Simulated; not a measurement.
# Simulated STM of Cr monolayer on Mg(0001), started ferromagnetic, part 2 of 3

What would an STM show on Cr monolayer on Mg(0001), started ferromagnetic at several biases?

Plane-wave DFT, PBE, built-in PAW (the session's first sound run).

So far, work function, upper face (eV): step 2 (relaxation) 3.81.

In doubt: warnings of the run leave room for a lower electronic state, so energies may not be the lowest and differences between runs may mislead.

## 3. Band densities for the images

This step: plane-wave DFT, PBE, built-in PAW; Tersoff-Hamann images.

In the Tersoff-Hamann model the current follows the density of the states between the Fermi level and the bias, at the tip's place. That density is a faint tail, so the mesh is dense, empty bands are added and converged tightly, and narrow windows give the spectrum.

Input file input.yaml:

```yaml
crystal:
  lattice:
    - [6.42, 0.0, 0.0]
    - [1.605, 2.7799415461, 0.0]
    - [0.0, 0.0, 27.4038968511]
  atoms:
    - { symbol: Mg, position: [0.0, 0.0, 0.3101748648] }
    - { symbol: Mg, position: [0.5, 0.0, 0.3101748648] }
    - { symbol: Mg, position: [0.33333333, 0.66666667, 0.4052898046] }
    - { symbol: Mg, position: [0.83333333, 0.66666667, 0.4052898046] }
    - { symbol: Mg, position: [-7.53e-08, 7.53e-08, 0.5015110564] }
    - { symbol: Mg, position: [0.4999999247, 7.53e-08, 0.5015110564] }
    - { symbol: Mg, position: [0.3333331784, 0.6666668216, 0.5973410711] }
    - { symbol: Mg, position: [0.8333331784, 0.6666668216, 0.5973410711] }
    - { symbol: Cr, position: [-1.827e-07, 1.827e-07, 0.6808154738], spin: 3.0 }
    - { symbol: Cr, position: [0.4999998173, 1.827e-07, 0.6808154738], spin: 3.0 }
magnetization:
  spin_polarized: true
kpoints:
  mp_grid: { grid: [12, 24, 1] }
hamiltonian:
  xc: pbe
scf:
  occupations: { method: fermi_dirac, width: 0.05 }
  convergence: { dr2_threshold: 1.0e-09 }
  n_extra_bands: 22
efield:
  axis: 3
  dipole_correction: true
  ramp_position: 0.97
  ramp_width: 0.06
output:
  band_densities:
    - { e_range: [-0.1, 0] }
    - { e_range: [-0.5, 0] }
    - { e_range: [-1.0, 0] }
    - { e_range: [0, 0.1] }
    - { e_range: [0, 0.5] }
    - { e_range: [0, 1.0] }
    - { e_range: [-2.0, -1.8] }
    - { e_range: [-1.8, -1.6] }
    - { e_range: [-1.6, -1.4] }
    - { e_range: [-1.4, -1.2] }
    - { e_range: [-1.2, -1.0] }
    - { e_range: [-1.0, -0.8] }
    - { e_range: [-0.8, -0.6] }
    - { e_range: [-0.6, -0.4] }
    - { e_range: [-0.4, -0.2] }
    - { e_range: [-0.2, 0.0] }
    - { e_range: [0.0, 0.2] }
    - { e_range: [0.2, 0.4] }
    - { e_range: [0.4, 0.6] }
    - { e_range: [0.6, 0.8] }
    - { e_range: [0.8, 1.0] }
    - { e_range: [1.0, 1.2] }
    - { e_range: [1.2, 1.4] }
    - { e_range: [1.4, 1.6] }
    - { e_range: [1.6, 1.8] }
    - { e_range: [1.8, 2.0] }
  band_residual_tolerance: 0.0001
  dos: { projected: true, e_range: [-5, 4] }
  write_potential: true
  write_density: true
  volumetric_format: npy
```

Launch:

```
$ dft run input.yaml --threads 4 --pin off --max-ram 6144MiB --backend cpu --events-out ev --progress --plain --runs-dir out
```

Numbers of over 12 decimals in the logs are rounded to 6 here.

What it wrote:

```text
[...]
Crystal: 10 atoms, lattice volume = 489.084 Å³
Basis set: ecut = 420 eV, 9587 PW (Γ)
Bands: 76, of which v1, the nominal top of the filled ones, is band 54 counted from 1 (53 counted from 0)
Symmetry: 4 space group operations
k-points: 85 of 288 (time reversal used)
[...]
Starting moments: Σ|m| = 6 μB on 2 of 10 sites
[...]
SCF iter   1: F=—  HF=-22141.700884 eV  |F-HF|=—  |Δ(HF+E_count)|=         —  Δρ=2.57e-2 (↑9.77e-3 ↓2.57e-2)  dr2=1.07e1  dr2_m=9.60e-1  M=7.588 μB ∫|m|=7.855 μB  β_m=1.00  ethr=3.10e-3  p=-0.000 e·Å  D=-7.46e-7 V/Å  ΔV_dip=0.00 eV  dr2_dipole=2.22e0  V_vac-E_F(+/−)=4.90/4.90 eV  ⟨swp⟩=12.3  Hψ=73673  notcnv=0  defer=339
[...]
SCF iter  14: F=-22141.098927 eV  HF=-22141.098927 eV  |F-HF|=1.06e-10  |Δ(HF+E_count)|=  4.00e-11  Δρ=3.25e-8 (↑3.25e-8 ↓1.74e-8)  dr2=1.12e-10  dr2_m=9.86e-13  M=9.023 μB ∫|m|=9.272 μB  ethr=1.00e-12  p=-0.009 e·Å  D=-3.29e-3 V/Å  ΔV_dip=0.09 eV  dr2_dipole=5.11e-11  V_vac-E_F(+/−)=3.83/3.74 eV  ⟨swp⟩=17.8  Hψ=59756  notcnv=0
SCF 1 converged in 14 iterations: F = -22141.098927 eV  dr2 = 1.12e-10
[...]
SCF converged after 14 iterations
Magnetization: 9.0229 μB (58.5114 up, 49.4886 down)
Absolute magnetization: 9.2725 μB (∫|ρ↑−ρ↓|, with the PAW one-centre terms)
[...]
Per-site moments (μB) at R_I (Å): [(0.00310773, 1.319268), (0.00310773, 1.319268), (0.0031781, 1.319268), (0.0031781, 1.319268), (0.00508082, 1.324125), (0.00508082, 1.324125), (-0.021544, 1.214423), (-0.021544, 1.214423), (3.968171, 1.214423), (3.968171, 1.214423)]
Free energy (F): -22141.098927 eV
[...]
Internal energy: -22141.049476 eV  (E = F + TS)
E sigma→0 (E₀):  -22141.074202 eV
Entropy (-TS):   -0.049451 eV (-4.945 meV/atom)
Fermi energy:    0.968576 eV
Dipole field:    D = -0.003288 V/Å  (p = -0.008886 e·Å, saw-weighted, corrected)
Work function:   Φ+ = 3.8270 eV   Φ− = 3.7370 eV
[...]
--- Band table (eV; the first three rows and the last of 170) ---
  k-point 0 ↑: bands = [... 50 lower, -0.4008, -0.2442, -0.2442, -0.0856, 0.0930, 0.2302, 0.3123, 0.3123, ... 18 higher]
  k-point 1 ↑: bands = [... 50 lower, -0.3842, -0.2574, -0.2285, -0.1215, 0.0766, 0.1212, 0.3085, 0.3525, ... 18 higher]
  k-point 2 ↑: bands = [... 50 lower, -0.3160, -0.2951, -0.1822, -0.0011, 0.0266, 0.0654, 0.1765, 0.2975, ... 18 higher]
  k-point 84 ↓: bands = [... 50 lower, 1.9215, 1.9215, 2.1296, 2.1296, 2.6010, 2.6010, 2.8654, 2.8654, ... 18 higher]
--- Band densities, each state counted as filled ---
  window                                       electrons  max residual (eV)  cut levels
  e_range: [-0.1, 0]                 0.291667 + 0.152778             2.8e-6           0
  e_range: [-0.5, 0]                 1.729167 + 1.267361             3.5e-6           0
  e_range: [-1, 0]                   4.989583 + 2.343750             3.5e-6           0
  e_range: [0, 0.1]                  0.333333 + 0.409722             7.1e-6           0
  e_range: [0, 0.5]                  1.461806 + 1.625000             1.1e-5           0
  e_range: [0, 1]                    2.500000 + 3.184028             3.4e-5           0
  e_range: [-2, -1.8]                0.899306 + 0.375000             2.2e-6           0
  e_range: [-1.8, -1.6]              0.947917 + 0.500000             1.5e-6           0
  e_range: [-1.6, -1.4]              1.586806 + 0.364583             1.3e-6           0
  e_range: [-1.4, -1.2]              1.934028 + 0.385417             1.2e-6           0
  e_range: [-1.2, -1]                1.302083 + 0.479167             1.2e-6           0
  e_range: [-1, -0.8]                1.677083 + 0.437500             2.7e-6           0
  e_range: [-0.8, -0.6]              1.208333 + 0.416667             3.2e-6           0
  e_range: [-0.6, -0.4]              0.666667 + 0.527778             3.2e-6           0
  e_range: [-0.4, -0.2]              0.760417 + 0.506944             3.5e-6           0
  e_range: [-0.2, 0]                 0.677083 + 0.454861             3.4e-6           0
  e_range: [0, 0.2]                  0.583333 + 0.722222             1.1e-5           0
  e_range: [0.2, 0.4]                0.381944 + 0.583333             1.1e-5           0
  e_range: [0.4, 0.6]                0.774306 + 0.788194             1.1e-5           0
  e_range: [0.6, 0.8]                0.291667 + 0.604167             1.6e-5           0
  e_range: [0.8, 1]                  0.468750 + 0.486111             3.4e-5           0
  e_range: [1, 1.2]                  0.524306 + 0.552083             2.7e-5           0
  e_range: [1.2, 1.4]                0.520833 + 1.274306             4.7e-5           0
  e_range: [1.4, 1.6]                0.666667 + 1.718750             4.8e-5           0
  e_range: [1.6, 1.8]                0.413194 + 0.944444             3.5e-5           0
  e_range: [1.8, 2]                  0.625000 + 0.881944             2.7e-5           0
```

Run time: 8.3 min. Hardware: 4 threads of Arm Neoverse N1, shared host; peak memory 5.7 GiB.

Reading the cycles: dr2 is the Hartree energy of the density residual (eV), the measure of convergence; HF is the Harris–Foulkes estimate of the energy, which meets the free energy F at convergence.

This step gave:

```yaml
energy_at_zero_smearing: -22141.0742 eV
total_moment: 9.023 μB
work_function_upper_face: 3.827 eV
work_function_lower_face: 3.737 eV
dipole_along_the_normal: -0.008886 e·Å
decay_constant_at_minus_0p1_v: 1.035 Å⁻¹
decay_constant_at_minus_0p5_v: 1.006 Å⁻¹
decay_constant_at_minus_1_v: 1.033 Å⁻¹
decay_constant_at_plus_0p1_v: 0.9981 Å⁻¹
decay_constant_at_plus_0p5_v: 0.9977 Å⁻¹
decay_constant_at_plus_1_v: 1.001 Å⁻¹
step_between_the_vacuum_levels: 0.09009 eV
```

Tip height over the top atom over a1 and a2. Constant current at the density 4.314e-05 e/Å^3, sample bias +0.1 V, tip polarisation 0.4 along the up spin.

Ten even steps from '0' (3.479 Å) to '9' (3.537 Å):
```
99853112468998642113689
99863111357998642112579
89864211247898642112468
78764210236788642101357
67764200135677642101246
56653200023566542100135
45553200012455542100123
34443200002344432100012
23332110001233322100012
12222110001122221100011
11111110001111111110011
11111111111111111111111
11000111221110000111211
11000012222210000122222
21000012333210000123333
32100012444321000123444
43100013455532000124555
54200013566642100134666
65310013577753100135677
76420013578865210135788
87531013578876310125789
98631113579986421125789
98742112579997521124789
99753112479998631124689
```
Columns: a1 from 0 to 0.978; rows upwards: a2 from 0 to 0.958.

Tip height over the top atom over a1 and a2. Constant current at the density 3.213e-04 e/Å^3, sample bias +1 V.

Values in Å, 12 rows by 16 columns, each cell a mean:
```
3.515 3.513 3.506 3.498 3.494 3.497 3.505 3.513 3.516 3.512 3.504 3.497 3.494 3.499 3.507 3.513
3.512 3.512 3.506 3.498 3.494 3.495 3.501 3.509 3.512 3.511 3.505 3.497 3.493 3.495 3.503 3.509
3.508 3.509 3.505 3.498 3.493 3.492 3.496 3.503 3.508 3.508 3.504 3.497 3.492 3.493 3.498 3.504
3.502 3.504 3.502 3.498 3.493 3.491 3.493 3.498 3.502 3.504 3.502 3.497 3.492 3.491 3.494 3.498
3.497 3.499 3.499 3.496 3.493 3.491 3.492 3.494 3.497 3.499 3.498 3.496 3.493 3.491 3.493 3.495
3.495 3.495 3.495 3.495 3.494 3.493 3.493 3.494 3.494 3.495 3.496 3.495 3.494 3.493 3.493 3.494
3.495 3.494 3.494 3.494 3.495 3.496 3.496 3.496 3.495 3.494 3.493 3.494 3.495 3.496 3.496 3.496
3.498 3.495 3.493 3.493 3.495 3.499 3.501 3.500 3.498 3.494 3.492 3.493 3.496 3.500 3.501 3.500
3.503 3.498 3.494 3.493 3.496 3.502 3.505 3.506 3.503 3.497 3.493 3.493 3.497 3.502 3.506 3.506
3.509 3.503 3.496 3.493 3.496 3.502 3.509 3.511 3.509 3.502 3.496 3.494 3.497 3.503 3.509 3.511
3.513 3.508 3.500 3.495 3.496 3.502 3.510 3.514 3.513 3.506 3.499 3.495 3.497 3.503 3.511 3.514
3.516 3.512 3.503 3.496 3.495 3.500 3.508 3.515 3.515 3.510 3.502 3.496 3.495 3.501 3.510 3.515
```
Columns: a1 from 0 to 0.978; rows upwards: a2 from 0 to 0.958.

Tip height over the top atom over a1 and a2. Constant current at the density 1.122e-04 e/Å^3, sample bias -0.5 V.

Ten even steps from '0' (3.486 Å) to '9' (3.526 Å):
```
99753112368998632113579
99853211357998642112478
88763211246888642112468
78763210235787642101357
67753210134677642101246
56653200023566542100134
45543210012455432100123
34443210012344432100013
23332110001233332100012
12222110001122221100011
11111111001111111110011
11111111111111111111111
11000111221110000111211
11000012222210000122222
21000012333210000123333
32100012344321000123443
43100013455432000124554
54210013466542100134566
65310013567653200134677
76421013578764210134688
87531013578875310124788
98632113579986421124789
98642112579997531124689
99753112468997531123689
```
Columns: a1 from 0 to 0.978; rows upwards: a2 from 0 to 0.958.

Tip height over the top atom over a1 and a2. Constant current at the density 1.649e-04 e/Å^3, sample bias -1 V.

Ten even steps from '_' (3.484 Å) to '@' (3.524 Å):
```
@@@@%%**==::::::==**%%@@@@%%**==::::::==**%%@@
@@@@%%**==::::::==**%%@@@@%%##++--::::--++##@@
%%@@%%**==--::::--++##%%@@%%##++--::::--==**%%
%%%%%%**==--::..::==**##%%%%##++--::..::==**##
######**==--::..::--++**####**++--::..::--++**
********==--::..::--==++******++--::....::==++
++++++++==--::....::--==++**++==--::....::--==
====++==--::::....::::--==++====--::......::--
----==----::::......::----------::::......::::
::::----::::::......::::::----::::::........::
::::::::::::::::....::::::::::::::::::....::::
............::::::::::::............::::::::::
::....__....::::::--::::....____....::::--::::
::..______..::::------::....____....::------::
--::..______::--======--::..______..::--====--
==::..______::--==++++==--..______..--==++++==
++--::______::--++****++==::______..--==++**++
**==::..____::--++**##**++--..____..--++**##**
##++--..____::--++######**==::____..--++######
%%**==::....::--**##%%%%##++--......--++##%%%%
%%##++--....::--**##@@@@%%**==::....--++##%%@@
@@%%**==::..::--++##@@@@%%##==::....--++##@@@@
@@@@##++--..::--++##@@@@@@##++--::..--++##@@@@
@@@@##++--::::--++##@@@@@@%%**==::..::==**%%@@
```
Columns: a1 from 0 to 0.978; rows upwards: a2 from 0 to 0.958.

Density over a1 and a2. Constant height 3.5 Å over the top atom, sample bias +1 V, tip polarisation 0.4 along the up spin.

Values in units of 1e-4 e/Å³, 12 rows by 16 columns, each cell a mean:
```
3.8 3.7 3.6 3.5 3.5 3.5 3.6 3.7 3.8 3.7 3.6 3.5 3.5 3.5 3.7 3.7
3.7 3.7 3.6 3.5 3.5 3.5 3.6 3.7 3.7 3.7 3.6 3.5 3.5 3.5 3.6 3.7
3.7 3.7 3.6 3.5 3.5 3.5 3.5 3.6 3.7 3.7 3.6 3.5 3.5 3.5 3.5 3.6
3.6 3.6 3.6 3.5 3.5 3.5 3.5 3.5 3.6 3.6 3.6 3.5 3.5 3.5 3.5 3.5
3.5 3.5 3.5 3.5 3.5 3.5 3.5 3.5 3.5 3.6 3.5 3.5 3.5 3.5 3.5 3.5
3.5 3.5 3.5 3.5 3.5 3.5 3.5 3.5 3.5 3.5 3.5 3.5 3.5 3.5 3.5 3.5
3.5 3.5 3.5 3.5 3.5 3.5 3.5 3.5 3.5 3.5 3.5 3.5 3.5 3.5 3.5 3.5
3.5 3.5 3.5 3.5 3.5 3.5 3.6 3.6 3.5 3.5 3.5 3.5 3.5 3.6 3.6 3.6
3.6 3.5 3.5 3.5 3.5 3.6 3.6 3.6 3.6 3.5 3.5 3.5 3.5 3.6 3.6 3.6
3.7 3.6 3.5 3.5 3.5 3.6 3.7 3.7 3.7 3.6 3.5 3.5 3.5 3.6 3.7 3.7
3.7 3.7 3.6 3.5 3.5 3.6 3.7 3.7 3.7 3.6 3.5 3.5 3.5 3.6 3.7 3.7
3.8 3.7 3.6 3.5 3.5 3.6 3.7 3.8 3.8 3.7 3.6 3.5 3.5 3.6 3.7 3.8
```
Columns: a1 from 0 to 0.978; rows upwards: a2 from 0 to 0.958.

Table of local density of states 4 A over the top atom by energy, zero at the Fermi level; values in e/(Å³ eV):

```csv
energy (eV),mean over the cell,over the first top atom,over the second top atom,over Cr (atom 9)
-1.90,1.4e-5,1.2e-5,1.2e-5,1.2e-5
-1.70,1.9e-5,1.7e-5,1.7e-5,1.7e-5
-1.50,3.5e-5,3.3e-5,3.3e-5,3.3e-5
-1.30,1.4e-4,1.4e-4,1.4e-4,1.4e-4
-1.10,2.3e-5,2.3e-5,2.3e-5,2.3e-5
-0.90,4.5e-5,4.5e-5,4.5e-5,4.5e-5
-0.70,2.3e-5,2.3e-5,2.3e-5,2.3e-5
-0.50,6.5e-5,6.8e-5,6.8e-5,6.8e-5
-0.30,8.8e-5,9.1e-5,9.1e-5,9.1e-5
-0.10,7.5e-5,7.7e-5,7.7e-5,7.7e-5
-0.05,7.5e-5,7.6e-5,7.6e-5,7.6e-5
0.05,1.5e-4,1.5e-4,1.5e-4,1.5e-4
0.10,1.1e-4,1.1e-4,1.1e-4,1.1e-4
0.30,1.4e-4,1.4e-4,1.4e-4,1.4e-4
0.50,1.5e-4,1.5e-4,1.5e-4,1.5e-4
0.70,1.0e-4,1.0e-4,1.0e-4,1.0e-4
0.90,9.5e-5,9.7e-5,9.7e-5,9.7e-5
1.10,8.0e-5,8.3e-5,8.3e-5,8.3e-5
1.30,8.6e-4,8.5e-4,8.5e-4,8.5e-4
1.50,0.00113,0.00110,0.00110,0.00110
1.70,3.5e-4,3.5e-4,3.5e-4,3.5e-4
1.90,2.6e-4,2.7e-4,2.7e-4,2.7e-4
```

Table of spin polarisation of the vacuum states at 4 A by energy, zero at the Fermi level:

```csv
energy (eV),mean over the cell,over the first top atom,over the second top atom,over Cr (atom 9)
-1.90,0.116,0.00870,0.00956,0.00870
-1.70,0.190,0.113,0.114,0.113
-1.50,0.644,0.622,0.622,0.622
-1.30,0.894,0.897,0.897,0.897
-1.10,0.323,0.319,0.319,0.319
-0.90,0.581,0.587,0.587,0.587
-0.70,0.373,0.384,0.384,0.384
-0.50,0.151,0.185,0.185,0.185
-0.30,0.405,0.435,0.435,0.435
-0.10,0.0806,0.113,0.113,0.113
-0.05,0.224,0.267,0.267,0.267
0.05,0.204,0.235,0.235,0.235
0.10,0.254,0.279,0.279,0.279
0.30,0.377,0.407,0.407,0.407
0.50,0.352,0.392,0.392,0.392
0.70,0.0257,0.0739,0.0736,0.0739
0.90,0.513,0.559,0.559,0.559
1.10,0.722,0.761,0.761,0.761
1.30,-0.648,-0.632,-0.632,-0.632
1.50,-0.615,-0.593,-0.594,-0.593
1.70,-0.243,-0.224,-0.224,-0.224
1.90,0.623,0.609,0.609,0.609
```

States from -0.5 to 0 eV. The planar mean of the window's density by height over the top atom:

```csv
height over the top atom (Å),planar mean of the window's density (e/Å³)
1.50,0.00419
1.75,0.00284
2.00,0.00187
2.25,0.00120
2.50,7.6e-4
2.75,4.8e-4
3.00,3.0e-4
3.25,1.8e-4
3.50,1.1e-4
3.75,6.8e-5
4.00,4.1e-5
4.25,2.5e-5
4.50,1.5e-5
4.75,8.9e-6
5.00,5.3e-6
5.25,3.1e-6
5.50,1.9e-6
5.75,1.1e-6
6.00,6.4e-7
6.25,3.7e-7
6.50,2.2e-7
6.75,1.3e-7
7.00,7.3e-8
```

Projected DOS per atom over height of the atomic layer and energy from the Fermi level. Layers: Mg2 Mg2 Mg2 Mg2 Cr2 from below.

Ten even steps from '_' (0.05 states/eV) to '@' (3.18 states/eV), each cell a mean:
```
________..
________--
________++
________**
________--
________++
________++
________..
________::
________--
________--
________##
________@@
________@@
________==
________--
________..
________..
__________
__________
__________
__________
```
Columns: height of the atomic layer (Å) from 8.5 to 18.7 (not evenly spaced); rows upwards: energy from the Fermi level (eV) from -4.97 to 3.92.

Site moment by atom:

```csv
atom,site moment (μB)
Mg1,0.00
Mg2,0.00
Mg3,0.00
Mg4,0.00
Mg5,0.01
Mg6,0.01
Mg7,-0.02
Mg8,-0.02
Cr9,3.97
Cr10,3.97
```

Spin density in the ca plane at fractional y = 0.000, with atoms of Mg and Cr within 0.2 Å of it.

Values in e/Å³, 9 rows by 16 columns, each cell a mean:
```
0.0 0.0 0.0 0.0 0.0 0.0 0.0 0.0 0.4 1.7 0.1 0.0 0.0 0.0 0.0 0.0
0.0 0.0 0.0 0.0 0.0 0.0 0.0 0.0 0.0 0.1 0.0 0.0 0.0 0.0 0.0 0.0
0.0 0.0 0.0 0.0 0.0 0.0 0.0 0.0 0.0 0.1 0.0 0.0 0.0 0.0 0.0 0.0
0.0 0.0 0.0 0.0 0.0 0.0 0.0 0.0 0.2 1.0 0.1 0.0 0.0 0.0 0.0 0.0
0.0 0.0 0.0 0.0 0.0 0.0 0.0 0.0 0.6 3.1 0.2 0.0 0.0 0.0 0.0 0.0
0.0 0.0 0.0 0.0 0.0 0.0 0.0 0.0 0.1 0.5 0.1 0.0 0.0 0.0 0.0 0.0
0.0 0.0 0.0 0.0 0.0 0.0 0.0 0.0 0.0 0.1 0.0 0.0 0.0 0.0 0.0 0.0
0.0 0.0 0.0 0.0 0.0 0.0 0.0 0.0 0.1 0.2 0.1 0.0 0.0 0.0 0.0 0.0
0.0 0.0 0.0 0.0 0.0 0.0 0.0 0.0 0.5 2.6 0.2 0.0 0.0 0.0 0.0 0.0
```
Columns run along c (16.0 Å, from fractional 0.35 to 0.93 of the cell), rows up along a (6.4 Å). Atoms in or near the plane, at fractional coordinates: Mg at (0.50, 0.00), Mg at (0.50, 0.50), Cr at (0.68, 0.00), Cr at (0.68, 0.50).

Band density in the ca plane at fractional y = 0.000, with atoms of Mg and Cr within 0.2 Å of it.

Values in units of 1e-2 Å⁻³, 9 rows by 16 columns, each cell a mean:
```
0.1 0.2 0.1 0.1 0.1 0.2 0.2 0.1 0.4 2.8 0.3 0.0 0.0 0.0 0.0 0.0
0.1 0.1 0.1 0.2 0.1 0.1 0.2 0.1 0.1 0.3 0.1 0.0 0.0 0.0 0.0 0.0
0.1 0.1 0.1 0.2 0.1 0.1 0.2 0.1 0.1 0.2 0.1 0.0 0.0 0.0 0.0 0.0
0.1 0.2 0.1 0.1 0.1 0.2 0.2 0.1 0.3 1.8 0.2 0.0 0.0 0.0 0.0 0.0
0.1 0.2 0.1 0.1 0.1 0.2 0.2 0.1 0.8 5.0 0.4 0.0 0.0 0.0 0.0 0.0
0.1 0.2 0.1 0.2 0.1 0.1 0.2 0.1 0.2 1.0 0.2 0.0 0.0 0.0 0.0 0.0
0.1 0.1 0.1 0.2 0.1 0.1 0.1 0.1 0.1 0.2 0.1 0.0 0.0 0.0 0.0 0.0
0.1 0.2 0.1 0.2 0.1 0.1 0.2 0.1 0.1 0.6 0.2 0.0 0.0 0.0 0.0 0.0
0.1 0.2 0.1 0.1 0.1 0.2 0.2 0.1 0.7 4.3 0.4 0.0 0.0 0.0 0.0 0.0
```
Columns run along c (16.0 Å, from fractional 0.35 to 0.93 of the cell), rows up along a (6.4 Å). Atoms in or near the plane, at fractional coordinates: Mg at (0.50, 0.00), Mg at (0.50, 0.50), Cr at (0.68, 0.00), Cr at (0.68, 0.50).

[end of part 2 of 3]

[Logs are printed without paths, hosts, clocks, repeated set-up lines and the standing remarks that a program may print on its own settings, such as how far it seeks lower states.]

[Hosts, paths, dates, database ids (printed as entryN), source tags and the programs' standing remarks are cut or masked in the printed files.]
